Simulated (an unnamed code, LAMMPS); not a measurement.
# Ga2O3 with crystalline order left by the classical run (95 atoms): cheaper and dearer calculations compared, part 2 of 3

One fixed geometry of Ga2O3 with crystalline order left by the classical run (95 atoms) is solved on a ladder of settings. A setting counts as converged where the r.m.s. difference of forces stays under 1 % of the r.m.s. force.

unnamed code; Kohn-Sham DFT, PBE, PAW (set soft_2), plane waves.

The cell: 38 Ga and 57 O. The quench rate of 50 K/ps is many orders above laboratory rates. The starting topology of bonds comes from the classical model. Only the Γ point is sampled, in a cell whose shortest periodic width is 11 Å.

So far. Step 3 (Plane-wave single point): The r.m.s. force component of 0.35 eV/Å and the pressure of -13 GPa set the scale for the differences below.

### 4. Charge +1 (smearing 0.025 eV, spin polarised)

One electron is taken out with the atoms held, which probes the frontier levels; spin is allowed. Besides, the occupations change to fermi-dirac smearing of 0.025 eV.

Contents of input.yaml:

```yaml
crystal:
  lattice:
    - [10.64534, 0.0, 0.0]
    - [0.0, 10.64534, 0.0]
    - [0.0, 0.0, 10.64534]
  atoms:
    [... the 95 atom lines of step 3 ...]
total_charge: 1
kpoints:
  mp_grid: { grid: [1, 1, 1] }
hamiltonian:
  xc: pbe
scf:
  occupations: { method: fermi_dirac, width: 0.025 }
  lower_state_search: "off"
output:
  forces: true
  stress: true
  populations: intrinsic
  dos:
    method: { smearing: { sigma: 0.08 } }
    de: 0.1
    projected: { site_lists: { Ga: [Ga], O: [O] } }
  eigenvalues: true
  write_density: true
  write_potential: true
  volumetric_format: npy
magnetization:
  spin_polarized: true
```

Started as:

```bash
$ dft run input.yaml --threads 4 --pin off --max-ram 8192MiB --backend cpu --events-out ev --progress --plain --runs-dir out
```

Numbers of over 12 decimals in the logs are rounded to 6 here.

Output:

```text
[...]
Crystal: 95 atoms, lattice volume = 1206.365 Å³
Basis set: ecut = 420 eV, 23583 PW (Γ), exchange–correlation on 144×144×144 points (8 copies of the dense FFT grid, shifted against one another)
Bands: 513, of which v1, the nominal top of the filled ones, is band 418 counted from 1 (417 counted from 0)
Symmetry: 1 space group operations
[...]
k-points: 1
[...]
SCF iter   1: F=—  HF=-176140.459283 eV  |F-HF|=—  |Δ(HF+E_count)|=         —  Δρ=5.04e-2 (↑5.04e-2 ↓5.04e-2)  dr2=6.17e1  dr2_m=0.00e0  M=0.000 μB ∫|m|=0.000 μB  β_m=0.30  ethr=3.10e-3  ⟨swp⟩=6.0  Hψ=1634  notcnv=0  defer=78
[...]
spin=Collinear: Resta preconditioning applied to the charge; magnetization (m = ρ↑ − ρ↓) channel mixes plain (no charge-response kernel on spin).
SCF iter   2: F=—  HF=-176127.638357 eV  |F-HF|=—  |Δ(HF+E_count)|=    1.28e1  Δρ=3.31e-2 (↑3.31e-2 ↓3.31e-2)  dr2=2.68e1  dr2_m=0.00e0  M=0.000 μB ∫|m|=0.000 μB  β_m=0.53  ethr=3.10e-3  ⟨swp⟩=3.0  Hψ=958  notcnv=0  defer=88
SCF iter   3: F=—  HF=-176122.111066 eV  |F-HF|=—  |Δ(HF+E_count)|=    5.53e0  Δρ=2.67e-2 (↑2.67e-2 ↓2.67e-2)  dr2=4.88e1  dr2_m=0.00e0  M=0.000 μB ∫|m|=0.000 μB  β_m=0.43  ethr=3.10e-3  ⟨swp⟩=3.0  Hψ=809  notcnv=0  defer=88
[...]
SCF iter  28: F=-176117.861294 eV  HF=-176117.861294 eV  |F-HF|=4.81e-8  |Δ(HF+E_count)|=   5.01e-8  Δρ=1.84e-6 (↑5.45e-7 ↓1.84e-6)  dr2=6.41e-8  dr2_m=8.33e-9  M=0.903 μB ∫|m|=1.047 μB  β_m=0.43  ethr=1.20e-11  ⟨swp⟩=14.5  Hψ=8098  notcnv=0
SCF iter  29: F=-176117.861294 eV  HF=-176117.861294 eV  |F-HF|=1.83e-8  |Δ(HF+E_count)|=   4.25e-9  Δρ=6.93e-7 (↑4.35e-7 ↓6.93e-7)  dr2=1.86e-8  dr2_m=5.70e-10  M=0.903 μB ∫|m|=1.047 μB  ethr=7.68e-12  ⟨swp⟩=6.0  Hψ=5272  notcnv=0
SCF 1 converged in 29 iterations: F = -176117.861294 eV  dr2 = 1.86e-8
[...]
SCF converged after 29 iterations
Magnetization: 0.9029 μB (417.9514 up, 417.0486 down)
Absolute magnetization: 1.0448 μB (∫|ρ↑−ρ↓|, with the PAW one-centre terms)
[...]
Per-site moments (μB) at R_I (Å): [(-7.379791251194605e-5, 0.796288), (-0.000893229, 0.825395), (-0.000889097, 0.789231), (-0.000503322, 0.800958), (-0.000482107, [...]
Free energy (F): -176117.861294 eV
[...]
Internal energy: -176117.820894 eV  (E = F + TS)
E sigma→0 (E₀):  -176117.841094 eV
Entropy (-TS):   -0.040400 eV (-0.425 meV/atom)
Fermi energy:    5.764676 eV
[...]
Σ components = -176117.861294   (vs F -176117.861294, Δ=0.00e0)
--- Forces (eV/Å), atoms counted from 1 ---
  atom   1  Ga     0.35023439     0.06964028     0.30277818
  atom   2  Ga     0.21191739    -0.40107378     0.55275446
  atom   3  Ga    -0.04742760     0.43543601     0.51933620
  atom   4  Ga     0.49482004     0.22722514     0.11651513
[...]
atom  95  O      0.14303100    -0.05144161     0.55095035
  max |Σ_I F_I| component: 2.03e-5 eV/Å
--- Stress (GPa, compression-positive) ---
      -12.390514      -0.129794      -0.650415
       -0.129794     -15.175127       0.362644
       -0.650415       0.362644      -9.076657
  P = ⅓ Tr σ = -12.2141 GPa (-122.141 kbar)
--- Band table (eV) ---
[...]
--- intrinsic populations: 95 sites ---
  site symbol       q [e]    m [muB]
     0     Ga     11.9998    -0.0009
     1     Ga     11.9952    -0.0084
     2     Ga     12.0009    -0.0059
[...]
94      O      6.6520     0.0246
  spilling = 0.000000 (of n_electrons = 835.000000)
```

Wall time 27 s (4 threads of AMD EPYC 9R45, shared host); peak memory 3.2 GiB; 1.8 min of CPU time.

The program notes that spin was on with no starting moments.

Keys that differ from the reference: magnetization.spin_polarized = true, scf.lower_state_search = "off", scf.occupations.width = 0.025 and total_charge = 1.

Forces differ from the reference by 101 meV/Å r.m.s., 29 % of their size. It took 1.9 times the reference's time (shared host, so rough). The charged cell sits on a uniform background, and 4 levels, counted over both spins, are partly filled, with a moment of 0.90 μB; smearing, self-interaction or a start without moments can each leave the charge so.

The run gave:

```
free energy                             : -176117.8613 eV
free energy per atom                    : -1853.8722 eV/atom
SCF cycles                              : 29
pressure                                : -12.21 GPa
r.m.s. force component                  : 0.3388 eV/Å
longest force                           : 1.387 eV/Å
Fermi energy                            : 5.765 eV
levels partly filled by over 2 per cent : 4
total moment                            : 0.9029 μB
absolute moment                         : 1.045 μB
```

Length of the force by element and coordination:

```tsv
element	coordination	atoms	mean length of the force (eV/Å)	spread	least	most
Ga	all	38	0.561	0.257	0.148	1.39
Ga	4	8	0.664	0.324	0.356	1.39
Ga	5	11	0.512	0.230	0.148	0.950
Ga	6	19	0.545	0.227	0.195	1.04
O	all	57	0.517	0.229	0.0519	1.09
O	3	32	0.547	0.228	0.161	1.09
O	4	20	0.436	0.217	0.0519	0.903
O	5	5	0.652	0.168	0.380	0.907
```

Intrinsic-atomic-orbital charges by element and coordination:

```tsv
element	coordination	atoms	mean charge (e)	spread	least	most
Ga	all	38	1.02	0.0221	0.967	1.07
Ga	4	8	1.05	0.0151	1.02	1.07
Ga	5	11	1.02	0.0085	1.00	1.04
Ga	6	19	1.00	0.0132	0.967	1.02
O	all	57	-0.659	0.0162	-0.699	-0.624
O	3	32	-0.662	0.0132	-0.699	-0.629
O	4	20	-0.651	0.0162	-0.699	-0.624
O	5	5	-0.680	0.0089	-0.692	-0.669
```

Magnetic moments by element and coordination:

```tsv
element	coordination	atoms	mean moment (μB)	spread	least	most
Ga	all	38	-2.0e-4	3.0e-4	-9.0e-4	1.0e-4
Ga	4	8	-1.0e-4	1.0e-4	-2.0e-4	1.0e-4
Ga	5	11	-2.0e-4	2.0e-4	-6.0e-4	0
Ga	6	19	-3.0e-4	3.0e-4	-9.0e-4	0
O	all	57	0.0147	0.021	-2.0e-4	0.109
O	3	32	0.0188	0.0246	2.0e-4	0.109
O	4	20	0.0098	0.015	-2.0e-4	0.0624
O	5	5	0.0083	0.0028	0.0034	0.0118
```

Density of states as counts of states in windows of 1 eV (from the Fermi level), total and the larger projections:

```tsv
from (eV)	to (eV)	total up	total down	O p	Ga s	Ga p	Ga d
-14	-13	103.6	103.6	2.5	0.2	0.4	203.3
-13	-12	86.4	86.4	1.4	0.4	1.2	163.4
-12	-7	0.0	0.0	0.0	0.0	0.0	0.0
-7	-6	7.8	7.7	9.1	5.4	0.6	0.2
-6	-5	16.4	16.3	19.5	9.8	1.7	0.4
-5	-4	18.0	17.9	23.6	5.6	4.5	0.4
-4	-3	23.5	23.3	34.9	1.8	8.0	0.5
-3	-2	28.1	28.0	46.2	0.8	7.4	0.6
-2	-1	35.8	35.3	63.7	0.6	4.8	0.9
-1	0	41.2	41.1	78.7	0.3	1.4	0.8
0	1	0.2	1.3	1.4	0.1	0.0	0.0
1	2	0.9	1.0	0.2	1.2	0.0	0.0
2	3	0.0	0.0	0.0	0.0	0.0	0.0
3	4	6.0	6.0	3.7	4.5	1.9	0.0
4	5	11.7	11.6	7.0	10.7	3.2	0.0
```

The curve was stored every 0.10 eV, coarse against its broadening of 0.08 eV, so these counts are rough.

Between -19 and -14 eV lie 114 more states.

The levels nearest the highest filled one (over half full), pooled over k-points and spins:

```tsv
level less the highest filled one (eV)	occupation
-0.0932	0.994
-0.0907	0.993
-0.068	0.983
-0.0579	0.975
-0.0486	0.965
0	0.796
0.0548	0.303
1.11	0
1.12	0
3.33	0
3.34	0
3.38	0
```

Spin density in the ab plane at fractional z = 0.394, with atoms of Ga and O within 0.2 Å of it.

Ten even steps from '_' (-0.05 × 1e-2 e/Å³) to '@' (3.20 × 1e-2 e/Å³), each cell a mean:
```
________________________..______________....________________
____________________________________________________________
____________________________________________________________
____________________________________________________________
____________________________..::..__________________________
____________________________....____________________________
______________..____________________________________________
____________..==::__________________________________________
______________....__________________________________________
____________________________________________________________
____________________________________________________________
____________________________________________________________
__________________________________________::++..____________
____________________________________________..______________
____________________________________________________________
____________________________________________________________
______________________________....__________________________
____________..::..____________....__________________________
____________--@@--__________________________________________
____________--@@--__________________________________________
____________..::..__________________________________________
____________________________________________________________
______________________________________..::..________________
______________________________________::**::________________
```
Columns run along a (10.6 Å), rows up along b (10.6 Å). Atoms in or near the plane, at fractional coordinates: Ga at (0.82, 0.30), Ga at (0.60, 0.61), Ga at (0.07, 0.76), Ga at (0.53, 0.10), Ga at (0.36, 0.36), O at (0.74, 0.47), O at (0.25, 0.69), O at (0.68, 0.00), O at (0.24, 0.20).

Valence density in the ab plane at fractional z = 0.394, with atoms of Ga and O within 0.2 Å of it. It is the smooth field of the valence electrons, not physical close to the nuclei.

Ten steps, logarithmic in the rise over the least value, from '_' (0 e/Å³) to '@' (31 e/Å³), each cell a mean:
```
____________......____........____..::==**++--..____________
..__________....________....________..::--::..________......
....__________________________________________________..::::
........____________________......____________________....::
::++**++::____........____..::--::..______________________..
--%%@@##--..::----::..____..------..______________________..
::++##++::::==++++--..____....::::......________________....
....::....::++**++--..________....::--::..__________..::::::
..________..::----::__________..--##%%**::__________..::--::
______________....____________..--##@@**::..______....::::..
__________________________......::--==--::::::............__
________________________....::::........::==++==::....______
________________________....::....____..--****++--..________
__________________..::--::....__________::==++==::..____....
..______________..--%%%%++::____________....::::::..........
..______________..==@@@@**::......__________..--**++--......
____________......::====--::::--::..________::++@@@@++....__
__________..------::........::--::..________..--****--..____
________..--++**++--..____....::::..__________..::::......__
________..--++**++--..______..::::..____________..::----::..
__________..------..______..--**##==..__________..::====--..
____________......________..==@@@@++::......____..::----::..
____________......______....::++++--::--==--::..__........__
____________......____..............--++**++--..____..______
```
Columns run along a (10.6 Å), rows up along b (10.6 Å). Atoms in or near the plane, at fractional coordinates: Ga at (0.82, 0.30), Ga at (0.60, 0.61), Ga at (0.07, 0.76), Ga at (0.53, 0.10), Ga at (0.36, 0.36), O at (0.74, 0.47), O at (0.25, 0.69), O at (0.68, 0.00), O at (0.24, 0.20).

### 5. Support functions low

The cell is solved in localised support functions.

This step: Kohn-Sham DFT, PBE, PAW (set soft_2), localised support functions (low) (unnamed code).

input.yaml, the sections that differ from step 4:

```yaml
scf:
  occupations: { method: fermi_dirac, width: 0.05 }
  eigensolver: { kind: { support_functions: { accuracy: low } } }
  max_iter: 150
output:
  forces: true
  stress: true
  populations: true
  dos:
    method: { smearing: { sigma: 0.08 } }
    de: 0.1
    projected: { site_lists: { Ga: [Ga], O: [O] } }
  eigenvalues: true
# crystal, kpoints, hamiltonian: as in step 4
# total_charge: removed
# magnetization: removed
```

Output:

```text
Warning: scf.eigensolver.kind.support_functions: disabling space-group detection — the functions' gradient is summed over unrotated k-points, so no spatial operation reduces the k-mesh or symmetrises the density; time reversal is kept, so that k and −k are solved as one point where they differ and the mesh holds both, and exact exchange and, on two spinor components, a DFT+U term hold to it where the run has them: [...]
settings of this run that can trade accuracy for cost: scf.eigensolver.kind.support_functions; scf.eigensolver.kind.support_functions.accuracy: low [...]
[...]
Crystal: 95 atoms, lattice volume = 1206.365 Å³
Basis set: ecut = 420 eV, 23583 PW (Γ), exchange–correlation on 150×150×150 points (8 copies of the dense FFT grid, shifted against one another)
Bands: 502, of which v1, the nominal top of the filled ones, is band 418 counted from 1 (417 counted from 0)
Symmetry: 1 space group operations
k-points: 1
[...]
SCF iter   1: F=—  HF=-176096.153582 eV  |F-HF|=—  |Δ(HF+E_count)|=         —  Δρ=9.86e-2  dr2=6.11e1  ethr=1.00e-1
[...]
SCF iter  15: F=—  HF=-176112.494088 eV  |F-HF|=—  |Δ(HF+E_count)|=   2.48e-3  Δρ=4.02e-5  dr2=1.78e-5  ethr=5.92e-9  κ⁻¹=9.1e-4(r=7)
SCF iter  16: F=-176112.496070 eV  HF=-176112.496075 eV  |F-HF|=4.87e-6  |Δ(HF+E_count)|=   1.99e-3  Δρ=2.00e-5  dr2=5.33e-6  ethr=2.13e-9
SCF 1 converged in 16 iterations: F = -176112.525486 eV  dr2 = 5.33e-6
[...]
output.dos: on the support functions the solved levels are converged up to 7.280 eV from the Fermi level, so that the curves end at 6.746 eV, below the run's highest bands: a larger scf.n_extra_bands or scf.max_iter (beside forces or a stress its default or more) can extend them
SCF converged after 16 iterations
Stability not checked: this state was not tested for a lower state beside it, because the mixer in use, unlike msr1, does not test its closes by its own steps (another_mixer; see scf.mixing.algorithm and scf.lower_state_search)
Free energy (F): -176112.525486 eV
[...]
Internal energy: -176112.524943 eV  (E = F + TS)
E sigma→0 (E₀):  -176112.525215 eV
Entropy (-TS):   -0.000543 eV (-0.006 meV/atom)
Fermi energy:    6.432445 eV
[...]
Σ components = -176112.525486   (vs F -176112.525486, Δ=0.00e0)
--- Forces (eV/Å), atoms counted from 1 ---
  atom   1  Ga     0.48849970     0.04703033     0.29245159
  atom   2  Ga    -0.13608576    -0.65111404     0.88082786
  atom   3  Ga     0.08192531     0.42076093     0.12058180
  atom   4  Ga     0.67242805     0.41000581     0.14393211
[...]
atom  95  O      0.09105775    -0.10773222     0.48819600
  max |Σ_I F_I| component: 1.51e-3 eV/Å
--- Stress (GPa, compression-positive) ---
      -12.834551      -0.153164      -0.649927
       -0.153166     -15.628661       0.483538
       -0.649926       0.483540      -9.197066
  P = ⅓ Tr σ = -12.5534 GPa (-125.534 kbar)
--- Band table (eV) ---
[...]
--- Löwdin populations: 95 sites ---
  site symbol       q [e]
     0     Ga     12.0014
     1     Ga     11.9984
     2     Ga     12.0042
[...]
94      O      6.6296
  spilling = 0.003076 (of n_electrons = 836.000000)
[...]
```

The job ended after 86 s (4 threads; peak memory 3.4 GiB).

The program notes that the band table was not solved further than the SCF left it and it switched symmetry off.

Keys that differ from the reference: support_functions.accuracy = "low" and scf.max_iter = 150.

Forces differ from the reference by 0.90 meV/Å r.m.s., 0.25 % of their size, well within a tolerance of 1 %; the energy by -5.7 meV/atom. It took 86 s and 16 cycles; the reference's time can't be set against it, since the two runs asked for unlike analyses.

(Continued in part 3 of 3.)

[Logs are printed without paths, hosts, clocks, repeated set-up lines and the standing remarks that a program may print on its own settings, such as how far it seeks lower states.]

[Hosts, paths, dates, database ids (printed as entryN), source tags and the programs' standing remarks are cut or masked in the printed files.]
